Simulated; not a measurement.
# Simulated STM of W(100)-p(2x2)-Li, hollow site, part 3 of 4

Aim: Tersoff-Hamann images and vacuum spectra of W(100)-p(2x2)-Li, hollow site.

Plane-wave DFT, PBE-D3(BJ), built-in PAW (the session's first sound run).

So far, work function, upper face (eV): step 2 (relaxing the slab) 3.63; step 3 (band densities for the images) 3.63.

## 4. Another functional: hamiltonian.xc = "rpbe"

This step: plane-wave DFT, RPBE, built-in PAW; Tersoff-Hamann images, but for the change named below.

The geometry is kept and the functional is RPBE; other changes against the main runs: but for the change named below files and no dispersion term, which doesn't act on the electrons.

Input file input.yaml:

```yaml
crystal:
  lattice:
    - [6.32, 0.0, 0.0]
    - [0.0, 6.32, 0.0]
    - [0.0, 0.0, 25.2574209661]
  atoms:
    - { symbol: W, position: [0.0, 0.0, 0.3365347559] }
    - { symbol: W, position: [0.0, 0.5, 0.3365347559] }
    - { symbol: W, position: [0.5, 0.0, 0.3365347559] }
    - { symbol: W, position: [0.5, 0.5, 0.3365347559] }
    - { symbol: W, position: [0.25, 0.25, 0.3990906282] }
    - { symbol: W, position: [0.25, 0.75, 0.3990906282] }
    - { symbol: W, position: [0.75, 0.25, 0.3990906282] }
    - { symbol: W, position: [0.75, 0.75, 0.3990906282] }
    - { symbol: W, position: [0.0029070823, 0.0029070823, 0.4613482606] }
    - { symbol: W, position: [0.0029070823, 0.4970929177, 0.4613482606] }
    - { symbol: W, position: [0.4970929177, 0.0029070823, 0.4613482606] }
    - { symbol: W, position: [0.4970929177, 0.4970929177, 0.4613482606] }
    - { symbol: W, position: [0.25, 0.25, 0.5294172183] }
    - { symbol: W, position: [0.25, 0.75, 0.5250689059] }
    - { symbol: W, position: [0.75, 0.25, 0.5250689059] }
    - { symbol: W, position: [0.75, 0.75, 0.5209757335] }
    - { symbol: W, position: [-0.021154669, -0.021154669, 0.5829209859] }
    - { symbol: W, position: [-0.021154669, 0.521154669, 0.5829209859] }
    - { symbol: W, position: [0.521154669, -0.021154669, 0.5829209859] }
    - { symbol: W, position: [0.521154669, 0.521154669, 0.5829209859] }
    - { symbol: Li, position: [0.25, 0.25, 0.6479874654] }
kpoints:
  mp_grid: { grid: [10, 10, 1] }
hamiltonian:
  xc: rpbe
scf:
  occupations: { method: fermi_dirac, width: 0.05 }
  convergence: { dr2_threshold: 1.0e-09 }
  n_extra_bands: 39
efield:
  axis: 3
  dipole_correction: true
  ramp_position: 0.97
  ramp_width: 0.06
output:
  band_densities: [{ e_range: [-0.7, 0] }, { e_range: [0, 0.7] }]
  write_potential: true
  write_density: true
  volumetric_format: npy
```

Started as:

```
$ dft run input.yaml --threads 4 --pin off --max-ram 12288MiB --backend cpu --events-out ev --progress --plain --runs-dir out
```

Numbers of over 12 decimals in the logs are rounded to 6 here.

Output:

```text
[...]
Crystal: 21 atoms, lattice volume = 1008.842 Å³
Basis set: ecut = 420 eV, 19745 PW (Γ)
Bands: 181, of which v1, the nominal top of the filled ones, is band 142 counted from 1 (141 counted from 0)
Symmetry: 8 space group operations
[...]
k-points: 21 of 100
[...]
SCF iter   1: F=—  HF=-208137.693064 eV  |F-HF|=—  |Δ(HF+E_count)|=         —  Δρ=5.63e-3  dr2=1.34e0  ethr=1.77e-3  p=0.211 e·Å  D=3.78e-2 V/Å  ΔV_dip=-0.96 eV  dr2_dipole=2.24e-1  V_vac-E_F(+/−)=3.35/4.31 eV  ⟨swp⟩=9.8  Hψ=18449  notcnv=0  defer=149
[...]
SCF iter  12: F=-208137.589071 eV  HF=-208137.589071 eV  |F-HF|=5.82e-10  |Δ(HF+E_count)|=  5.53e-10  Δρ=1.16e-7  dr2=3.19e-10  ethr=1.00e-12  p=0.123 e·Å  D=2.21e-2 V/Å  ΔV_dip=-0.56 eV  dr2_dipole=4.18e-12  V_vac-E_F(+/−)=3.52/4.08 eV  ⟨swp⟩=15.2  Hψ=14145  notcnv=0
SCF 1 converged in 12 iterations: F = -208137.589071 eV  dr2 = 3.19e-10
[...]
SCF converged after 12 iterations
Free energy (F): -208137.589071 eV
[...]
Internal energy: -208137.405026 eV  (E = F + TS)
E sigma→0 (E₀):  -208137.497048 eV
Entropy (-TS):   -0.184045 eV (-8.764 meV/atom)
Fermi energy:    4.651792 eV
Dipole field:    D = 0.022058 V/Å  (p = 0.122980 e·Å, saw-weighted, corrected)
Work function:   Φ+ = 3.5243 eV   Φ− = 4.0815 eV
[...]
--- Band table (eV; the first three rows and the last of 21) ---
  k-point 0: bands = [... 138 lower, 4.6508, 4.6556, 4.6556, 4.8009, 4.8009, 4.8012, 4.8839, 5.5872, ... 35 higher]
  k-point 1: bands = [... 138 lower, 4.5077, 4.5990, 4.6929, 4.7239, 4.7658, 4.9993, 5.1975, 5.3718, ... 35 higher]
  k-point 2: bands = [... 138 lower, 4.4724, 4.6529, 4.7211, 4.7902, 4.8161, 5.0167, 5.2699, 5.3536, ... 35 higher]
  k-point 20: bands = [... 138 lower, 4.3010, 4.4432, 4.4481, 4.4485, 4.4485, 4.5036, 4.5272, 4.6032, ... 35 higher]
--- Band densities, each state counted as filled ---
  window                                       electrons  max residual (eV)  cut levels
  e_range: [-0.7, 0]                           15.860000             3.9e-6           0
  e_range: [0, 0.7]                            11.940000             3.3e-4           0
```

Run time: 4 min. Hardware: 4 threads of Intel Xeon Platinum 8259CL at 2.50GHz (Skylake/Cascade Lake), shared host; peak memory 5.8 GiB; 15 min of CPU time.

This step gave:

```yaml
energy_at_zero_smearing: -208137.4970 eV
work_function_upper_face: 3.524 eV
work_function_lower_face: 4.081 eV
dipole_along_the_normal: 0.1230 e·Å
decay_constant_at_minus_0p7_v: 1.022 Å⁻¹
decay_constant_at_plus_0p7_v: 0.9817 Å⁻¹
step_between_the_vacuum_levels: -0.5571 eV
```

Tip height over the top atom over a1 and a2. Constant current at the density 2.170e-04 e/Å^3, sample bias -0.7 V.

Values in Å, 12 rows by 16 columns, each cell a mean:
```
2.48 2.53 2.57 2.59 2.59 2.58 2.55 2.50 2.45 2.39 2.35 2.32 2.32 2.34 2.39 2.44
2.41 2.47 2.51 2.54 2.54 2.53 2.49 2.44 2.38 2.32 2.28 2.25 2.25 2.27 2.32 2.37
2.37 2.42 2.47 2.50 2.50 2.49 2.45 2.40 2.34 2.28 2.24 2.22 2.21 2.24 2.28 2.33
2.38 2.43 2.48 2.50 2.51 2.49 2.46 2.40 2.35 2.29 2.25 2.22 2.22 2.24 2.28 2.33
2.42 2.47 2.52 2.54 2.55 2.53 2.50 2.45 2.39 2.33 2.29 2.26 2.26 2.28 2.33 2.38
2.49 2.54 2.58 2.60 2.60 2.59 2.56 2.51 2.46 2.40 2.36 2.33 2.33 2.35 2.40 2.45
2.56 2.59 2.61 2.62 2.63 2.62 2.61 2.57 2.53 2.48 2.44 2.41 2.41 2.43 2.47 2.52
2.60 2.62 2.63 2.62 2.62 2.62 2.62 2.61 2.58 2.54 2.50 2.47 2.47 2.49 2.53 2.57
2.62 2.63 2.62 2.61 2.61 2.62 2.63 2.62 2.61 2.57 2.53 2.50 2.50 2.52 2.56 2.60
2.61 2.63 2.62 2.61 2.61 2.62 2.63 2.62 2.60 2.56 2.52 2.49 2.49 2.51 2.56 2.59
2.59 2.61 2.62 2.63 2.63 2.63 2.62 2.60 2.57 2.52 2.48 2.45 2.45 2.47 2.52 2.56
2.53 2.57 2.60 2.62 2.62 2.61 2.59 2.55 2.51 2.45 2.41 2.38 2.38 2.40 2.45 2.49
```
Columns: a1 from 0 to 0.978; rows upwards: a2 from 0 to 0.978.

Tip height over the top atom over a1 and a2. Constant current at the density 2.282e-04 e/Å^3, sample bias +0.7 V.

Values in Å, 12 rows by 16 columns, each cell a mean:
```
2.52 2.51 2.50 2.49 2.49 2.50 2.51 2.52 2.51 2.50 2.49 2.48 2.48 2.49 2.50 2.51
2.47 2.42 2.37 2.32 2.31 2.34 2.39 2.45 2.48 2.51 2.51 2.51 2.52 2.51 2.51 2.49
2.43 2.36 2.26 2.18 2.16 2.22 2.31 2.40 2.46 2.50 2.52 2.52 2.53 2.52 2.50 2.47
2.43 2.37 2.27 2.20 2.18 2.23 2.31 2.40 2.46 2.50 2.52 2.52 2.52 2.52 2.50 2.47
2.47 2.44 2.39 2.35 2.34 2.37 2.41 2.46 2.49 2.51 2.51 2.51 2.51 2.51 2.51 2.49
2.52 2.53 2.52 2.51 2.50 2.51 2.52 2.53 2.52 2.50 2.48 2.47 2.47 2.48 2.50 2.51
2.56 2.59 2.61 2.62 2.62 2.62 2.61 2.58 2.54 2.48 2.42 2.38 2.38 2.41 2.47 2.52
2.58 2.63 2.67 2.68 2.68 2.67 2.65 2.60 2.54 2.43 2.34 2.26 2.26 2.32 2.42 2.51
2.58 2.64 2.68 2.70 2.71 2.69 2.67 2.61 2.53 2.40 2.28 2.17 2.16 2.25 2.39 2.50
2.58 2.64 2.68 2.70 2.70 2.69 2.67 2.61 2.53 2.41 2.29 2.19 2.18 2.27 2.40 2.50
2.57 2.62 2.65 2.66 2.67 2.66 2.64 2.60 2.54 2.45 2.37 2.31 2.30 2.35 2.44 2.52
2.55 2.57 2.58 2.59 2.59 2.59 2.58 2.56 2.53 2.49 2.45 2.42 2.42 2.44 2.48 2.52
```
Columns: a1 from 0 to 0.978; rows upwards: a2 from 0 to 0.978.

The work function comes to 3.52 eV, -0.11 eV from the first level.

## 5. Another functional: hamiltonian.xc = "r2scan"

This step: plane-wave DFT, r2SCAN, built-in PAW; Tersoff-Hamann images, but for the change named below.

The geometry is kept and the functional is r2SCAN; other changes against the main runs: but for the change named below files, cutoff 420 → 500 and no dispersion term, which doesn't act on the electrons.

Edit input.yaml of step 4 so:

```diff
@@ -30,3 +30,3 @@
 hamiltonian:
-  xc: rpbe
+  xc: r2scan
 scf:
```

Output:

```text
[...]
Crystal: 21 atoms, lattice volume = 1008.842 Å³
Basis set: ecut = 500 eV, 25681 PW (Γ), exchange–correlation on 192×192×768 points (64 copies of the dense FFT grid, shifted against one another)
Bands: 181, of which v1, the nominal top of the filled ones, is band 142 counted from 1 (141 counted from 0)
Symmetry: 8 space group operations
[...]
k-points: 21 of 100
[...]
SCF iter   1: F=—  HF=-208129.295714 eV  |F-HF|=—  |Δ(HF+E_count)|=         —  Δρ=6.96e-3  dr2=2.43e0  dr2_τ=9.74e-1  ethr=1.77e-3  p=0.211 e·Å  D=3.79e-2 V/Å  ΔV_dip=-0.96 eV  dr2_dipole=2.59e-1  V_vac-E_F(+/−)=3.58/4.53 eV  ⟨swp⟩=9.8  Hψ=18354  notcnv=0  defer=189
[...]
SCF iter  13: F=-208129.449947 eV  HF=-208129.449947 eV  |F-HF|=4.37e-10  |Δ(HF+E_count)|=  9.31e-10  Δρ=1.67e-7  dr2=5.39e-10  dr2_τ=2.70e-11  ethr=1.00e-12  p=0.120 e·Å  D=2.16e-2 V/Å  ΔV_dip=-0.54 eV  dr2_dipole=2.44e-11  V_vac-E_F(+/−)=3.66/4.21 eV  ⟨swp⟩=15.3  Hψ=17983  notcnv=0
SCF 1 converged in 13 iterations: F = -208129.449947 eV  dr2 = 5.39e-10
[...]
SCF converged after 13 iterations
Free energy (F): -208129.449947 eV
[...]
Internal energy: -208129.277953 eV  (E = F + TS)
E sigma→0 (E₀):  -208129.363950 eV
Entropy (-TS):   -0.171994 eV (-8.190 meV/atom)
Fermi energy:    4.484296 eV
Dipole field:    D = 0.021565 V/Å  (p = 0.120231 e·Å, saw-weighted, corrected)
Work function:   Φ+ = 3.6604 eV   Φ− = 4.2051 eV
[...]
--- Band table (eV; the first three rows and the last of 21) ---
  k-point 0: bands = [... 138 lower, 4.4632, 4.4648, 4.4648, 4.6340, 4.6340, 4.6689, 4.7160, 5.4727, ... 35 higher]
  k-point 1: bands = [... 138 lower, 4.3426, 4.4179, 4.5155, 4.5482, 4.6100, 4.8746, 5.0427, 5.2458, ... 35 higher]
  k-point 2: bands = [... 138 lower, 4.2961, 4.5063, 4.5732, 4.5929, 4.6371, 4.8750, 5.1569, 5.2698, ... 35 higher]
  k-point 20: bands = [... 138 lower, 4.1356, 4.2847, 4.2859, 4.2909, 4.2909, 4.3277, 4.3517, 4.4239, ... 35 higher]
--- Band densities, each state counted as filled ---
  window                                       electrons  max residual (eV)  cut levels
  e_range: [-0.7, 0]                           15.420000             2.9e-6           0
  e_range: [0, 0.7]                            11.420000             2.9e-4           0
```

It took 8.4 min on 4 threads; peak memory 8.6 GiB.

This step gave:

| Item | Value |
| --- | --- |
| energy at zero smearing | -208129.3639 eV |
| work function, upper face | 3.660 eV |
| work function, lower face | 4.205 eV |
| dipole along the normal | 0.1202 e·Å |
| decay constant at -0.7 V | 1.069 Å⁻¹ |
| decay constant at +0.7 V | 1.026 Å⁻¹ |
| step between the vacuum levels | -0.5447 eV |

Tip height over the top atom over a1 and a2. Constant current at the density 2.011e-04 e/Å^3, sample bias -0.7 V.

Ten even steps from '_' (2.25 Å) to '@' (2.60 Å):
```
**##%%%%@@@@@@@@@@%%%%##**++==----::::::----==++
++**##%%%%@@@@@@%%%%##**++==--::::......::::--==
==++**##%%%%%%%%%%##**++==--::::..........::::--
==++**####%%%%%%####**++==--::..__________..::--
--++****####%%####****++--::....__________....::
--==++**##########**++==--::....__________....::
--++****####%%####****++--::....__________....::
==++**####%%%%%%####**++==--::..__________..::--
==++**##%%%%%%%%%%##**++==--::::..........::::--
++**##%%%%@@@@@@%%%%##**++==--::::......::::--==
**##%%%%@@@@@@@@@@%%%%##**++==----::::::----==++
##%%%%@@@@@@@@@@@@@@%%%%##**++====------====++**
%%%%@@@@@@@@@@@@@@@@@@%%%%##**++++++==++++++**##
%%@@@@@@@@@@@@@@@@@@@@@@%%%%##******++******##%%
@@@@@@@@@@@@@@@@@@@@@@@@@@%%%%####******####%%%%
@@@@@@@@@@%%%%%%@@@@@@@@@@@@%%%%##########%%%%@@
@@@@@@@@%%%%%%%%%%@@@@@@@@@@@@%%%%######%%%%@@@@
@@@@@@@@%%%%%%%%%%@@@@@@@@@@@@%%%%%%##%%%%%%@@@@
@@@@@@@@%%%%%%%%%%@@@@@@@@@@@@%%%%######%%%%@@@@
@@@@@@@@@@%%%%%%@@@@@@@@@@@@%%%%##########%%%%@@
@@@@@@@@@@@@@@@@@@@@@@@@@@%%%%####******####%%%%
%%@@@@@@@@@@@@@@@@@@@@@@%%%%##******++******##%%
%%%%@@@@@@@@@@@@@@@@@@%%%%##**++++++==++++++**##
##%%%%@@@@@@@@@@@@@@%%%%##**++====------====++**
```
Columns: a1 from 0 to 0.958; rows upwards: a2 from 0 to 0.958.

Tip height over the top atom over a1 and a2. Constant current at the density 1.976e-04 e/Å^3, sample bias +0.7 V.

Ten even steps from '_' (2.22 Å) to '@' (2.65 Å):
```
####******************######******************##
******++++++==++++++****************************
**++++==----------==++++******##############****
++++==--::......::--==++++****##############****
++==--::..______..::--==++****##############****
++==--::..______..::--==++****##############****
++==--::..______..::--==++****##############****
++++==--::......::--==++++****##############****
**++++==----------==++++******##############****
******++++++==++++++****************************
####******************######******************##
############################****++++++++++****##
##%%%%%%%%%%%%%%%%%%%%%%####**++++======++++**##
##%%%%@@@@@@@@@@@@@@%%%%##****++==------==++****
##%%@@@@@@@@@@@@@@@@@@%%##**++==--::::::--==++**
##%%@@@@@@@@@@@@@@@@@@%%##**++--::......::--++**
##%%@@@@@@@@@@@@@@@@@@%%##**++--..______..--++**
##%%@@@@@@@@@@@@@@@@@@%%##**==--..______..--==**
##%%@@@@@@@@@@@@@@@@@@%%##**++--..______..--++**
##%%@@@@@@@@@@@@@@@@@@%%##**++--::......::--++**
##%%@@@@@@@@@@@@@@@@@@%%##**++==--::::::--==++**
##%%%%@@@@@@@@@@@@@@%%%%##****++==------==++****
##%%%%%%%%%%%%%%%%%%%%%%####**++++======++++**##
############################****++++++++++****##
```
Columns: a1 from 0 to 0.958; rows upwards: a2 from 0 to 0.958.

The work function comes to 3.66 eV, +0.03 eV from the first level.

## 6. A changed input

This step: plane-wave DFT, PBE-D3(BJ), built-in PAW; Tersoff-Hamann images.

A run with a changed input: it repeats the earlier run that gave the images with kpoints.mp_grid.grid from [10, 10, 1] to [3, 3, 1]; its output block differs too.

Edit input.yaml of step 5 so:

```diff
@@ -28,5 +28,6 @@
 kpoints:
-  mp_grid: { grid: [10, 10, 1] }
+  mp_grid: { grid: [3, 3, 1] }
 hamiltonian:
-  xc: r2scan
+  xc: pbe
+  dispersion: d3bj
 scf:
```

Output:

```text
[...]
Crystal: 21 atoms, lattice volume = 1008.842 Å³
Basis set: ecut = 420 eV, 19745 PW (Γ)
Bands: 181, of which v1, the nominal top of the filled ones, is band 142 counted from 1 (141 counted from 0)
Symmetry: 8 space group operations
[...]
k-points: 3 of 9
[...]
SCF iter   1: F=—  HF=-207891.029304 eV  |F-HF|=—  |Δ(HF+E_count)|=         —  Δρ=6.11e-3  dr2=1.86e0  ethr=1.77e-3  p=0.211 e·Å  D=3.78e-2 V/Å  ΔV_dip=-0.96 eV  dr2_dipole=5.41e-1  V_vac-E_F(+/−)=3.41/4.37 eV  ⟨swp⟩=10.0  Hψ=2742  notcnv=0  defer=23
[...]
SCF iter  12: F=-207890.918782 eV  HF=-207890.918782 eV  |F-HF|=7.28e-10  |Δ(HF+E_count)|=   1.19e-9  Δρ=1.64e-7  dr2=6.67e-10  ethr=1.00e-12  p=0.123 e·Å  D=2.20e-2 V/Å  ΔV_dip=-0.56 eV  dr2_dipole=1.82e-10  V_vac-E_F(+/−)=3.65/4.21 eV  ⟨swp⟩=14.0  Hψ=1995  notcnv=0
SCF 1 converged in 12 iterations: F = -207890.918782 eV  dr2 = 6.67e-10
[...]
SCF converged after 12 iterations
Free energy (F): -207890.918782 eV
[...]
Internal energy: -207890.730699 eV  (E = F + TS)
E sigma→0 (E₀):  -207890.824740 eV
Entropy (-TS):   -0.188083 eV (-8.956 meV/atom)
Fermi energy:    4.550976 eV
Dipole field:    D = 0.021983 V/Å  (p = 0.122560 e·Å, saw-weighted, corrected)
Work function:   Φ+ = 3.6514 eV   Φ− = 4.2066 eV
[...]
--- Band table (eV) ---
  k-point 0: bands = [... 138 lower, 4.5262, 4.5262, 4.5286, 4.6677, 4.6677, 4.6686, 4.7460, 5.4532, ... 35 higher]
  k-point 1: bands = [... 138 lower, 4.3926, 4.4391, 4.6075, 4.6886, 4.7760, 4.7953, 4.8343, 5.0202, ... 35 higher]
  k-point 2: bands = [... 138 lower, 4.1265, 4.2400, 4.3050, 4.3567, 4.5352, 4.5516, 4.6683, 4.7286, ... 35 higher]
--- Band densities, each state counted as filled ---
  window                                       electrons  max residual (eV)  cut levels
  e_range: [-0.7, 0]                           15.333333             3.0e-6           0
  e_range: [0, 0.7]                            13.333333             1.8e-4           0
```

Elapsed: 41 s, on 4 threads; peak memory 2.5 GiB.

```
                                      quantity  this run  earlier run  difference
                work function, upper face (eV)     3.651        3.630       0.021
                work function, lower face (eV)     4.207        4.234      -0.027
                 dipole along the normal (e·Å)    0.1226       0.1332      -0.011
                decay constant at -0.7 V (Å⁻¹)     1.042        1.043     -0.0011
corrugation at -0.7 V, setpoint from 2.5 Å (Å)    0.3722       0.3958      -0.024
                decay constant at +0.7 V (Å⁻¹)     1.011        1.002      0.0091
corrugation at +0.7 V, setpoint from 2.5 Å (Å)    0.4900       0.5655      -0.076
```

What moves beyond 0.01 in its unit (for the dipole 0.5 % and 5e-5 e·Å, for corrugations under 0.1 Å a tenth of their size): dipole along the normal (-0.0106 e·Å), corrugation at +0.7 V, setpoint from 2.5 Å (-0.0756 Å), work function, lower face (-0.027 eV), corrugation at -0.7 V, setpoint from 2.5 Å (-0.0236 Å) and work function, upper face (+0.0211 eV).

The change shows in the results, which are not taken further.

(Part 3 of 4 ends here.)

[Logs are printed without paths, hosts, clocks, repeated set-up lines and the standing remarks that a program may print on its own settings, such as how far it seeks lower states.]

[Hosts, paths, dates, database ids (printed as entryN), source tags and the programs' standing remarks are cut or masked in the printed files.]
